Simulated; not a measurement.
Computed results, one entry a study.

**How much does Li in Cu(111), 2x2 scatter?**

The cell holds 44 atoms: 43 Cu and 1 Li. Its edges and angles: a = 5.112 Å, b = 5.112 Å, c = 23.005 Å, α = 86.8°, β = 93.2°, γ = 120.0°. It derives from Cu. Regions: lead, 24 atoms (24 Cu); scattering region, 20 atoms (19 Cu and 1 Li). The structure is stacked along c, and the current runs across the ab planes.

* method: plane-wave DFT, PBE, PAW files; relaxation with the lead's layers held; PAW set soft_1 (and 2 further levels or steps)
* program: unnamed code
* settings of one run: cutoff 420 eV, 5×5×1 k-mesh, Fermi-Dirac occupations, smearing width 0.1 eV, face Cu(111), defect Li, site substitutional, lateral cell 2x2, PAW set soft 1
* cost: 3 runs, 7.3 min in all on 4 threads of Intel Xeon Platinum 8488C (Sapphire Rapids), shared host (the runs of this entry)
* share of channels that pass, rigid: 0.953
* area resistance, rigid: 0.0459 fΩ m²
* resistivity per at.% from the area resistance, times 3/4, rigid: 0.660 µΩ cm
* share of channels that pass, relaxed: 0.948
* area resistance, relaxed: 0.0495 fΩ m²
* resistivity per at.% from the area resistance, times 3/4, relaxed: 0.712 µΩ cm

The plane of defects adds 0.050 fΩ m². Scaled to one atomic per cent that is 0.95 µΩ cm as it stands and 0.71 with the factor 3/4 for isotropic scattering on a spherical Fermi surface. These are rough estimates of the dilute value, not bounds. One Li in each 2x2 cell reflects 5.2 % of the lead's channels.

[Hosts, paths, dates, database ids (printed as entryN), source tags and the programs' standing remarks are cut or masked in the printed files.]
